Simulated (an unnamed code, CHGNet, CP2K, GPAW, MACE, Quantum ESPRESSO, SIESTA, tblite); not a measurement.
**A faulty GPAW run on random packing of Na45P55 (at. %) (65 atoms)**

Program: GPAW 26.7.0, a calculation on a cell of 29 Na and 36 P, 21.2 Å³ an atom.

Contents of run.py:

```python
import numpy as np
from ase.io import read
from gpaw import GPAW, FermiDirac

atoms = read("structure.xyz")
atoms.calc = GPAW(
    mode="lcao",
    basis="dzp",
    h=0.2,
    xc="PBE",
    kpts={"size": (1, 1, 1), "gamma": True},
    occupations=FermiDirac(0.05),
    maxiter=60,
    symmetry={"point_group": False},
    nbands=110,
    txt="gpaw.txt",
)
energy = atoms.get_potential_energy(force_consistent=True)
forces = atoms.get_forces()
print(f"energy {energy:.6f} eV")
print("forces (eV/A)")
for i, (a, f) in enumerate(zip(atoms, forces)):
    print(f"{i:4d} {a.symbol:2s} {f[0]:10.5f} {f[1]:10.5f} {f[2]:10.5f}")
print(f"Fermi level {atoms.calc.get_fermi_level():.4f} eV")
for k in range(len(atoms.calc.get_ibz_k_points())):
    for s in range(atoms.calc.get_number_of_spins()):
        e = atoms.calc.get_eigenvalues(kpt=k, spin=s)
        n = np.searchsorted(e, atoms.calc.get_fermi_level())
        print(f"k {k} spin {s} levels about the Fermi level:", np.round(e[max(n - 6, 0):n], 4).tolist(), "|", np.round(e[n:n + 6], 4).tolist())
```

Contents of structure.xyz:

```xyz
65
Lattice="11.11950 0.00000 0.00000 0.00000 11.11950 0.00000 0.00000 0.00000 11.11950" Properties=species:S:1:pos:R:3 pbc="T T T"
Na 10.77546 8.66354 0.47436
Na 4.80418 0.28655 6.80591
Na 10.49369 0.71209 0.35471
Na 2.33509 11.10126 2.16808
Na 6.15253 8.28036 2.13061
Na 8.01694 3.42447 10.89188
Na 9.86366 3.52210 8.49886
Na 4.56611 3.46317 2.04855
Na 1.15910 9.09842 4.27245
Na 1.43909 1.41785 8.24389
[... 51 atom lines left out ...]
P 10.00344 6.23726 0.87221
P 5.42609 5.73333 1.46911
P 1.72052 6.44420 6.07314
P 2.28028 4.52797 2.62965
```

On the command line:

```bash
$ OMP_NUM_THREADS=1 python run.py > output.txt
```

The program printed:

```text
ValueError: Too few bands!  Electrons: 383.0, bands: 110
```

gpaw.txt:

```text
Input parameters:
  mode=LCAO(),
  basis={'default': 'dzp'},
  h=0.2,
  kpts=MonkhorstPack(size=(1, 1, 1), gamma=True),
  maxiter=60,
  nbands=110,
  occupations=Occupations(name='fermi-dirac', width=0.05, fixmagmom=False),
  symmetry=Symmetry(point_group=False),
  xc=XC(name='PBE')
timing:  # [seconds]
```

Elapsed: 1.5 s, on 1 thread of Arm Neoverse V1, shared host; peak memory 0.11 GiB.

Banners, paths, timers and routine set-up lines are dropped from the logs unmarked, and long logs keep their key lines alone; longer cuts are marked.

Q: Find the fault and mend it.

Too few bands: bands 110. Mend: ask for at least half as many bands as electrons, and some more for the smearing.

The program stopped at the start.

[Also dropped from logs without a mark: logging warnings of Python, and SIESTA's first energy breakdown and zero terms.]

[Logs are printed without paths, hosts, clocks, repeated set-up lines and the standing remarks that a program may print on its own settings, such as how far it seeks lower states.]

[Hosts, paths, dates, database ids (printed as entryN), source tags and the programs' standing remarks are cut or masked in the printed files.]

[This study's Quantum ESPRESSO runs used version 7.5.]
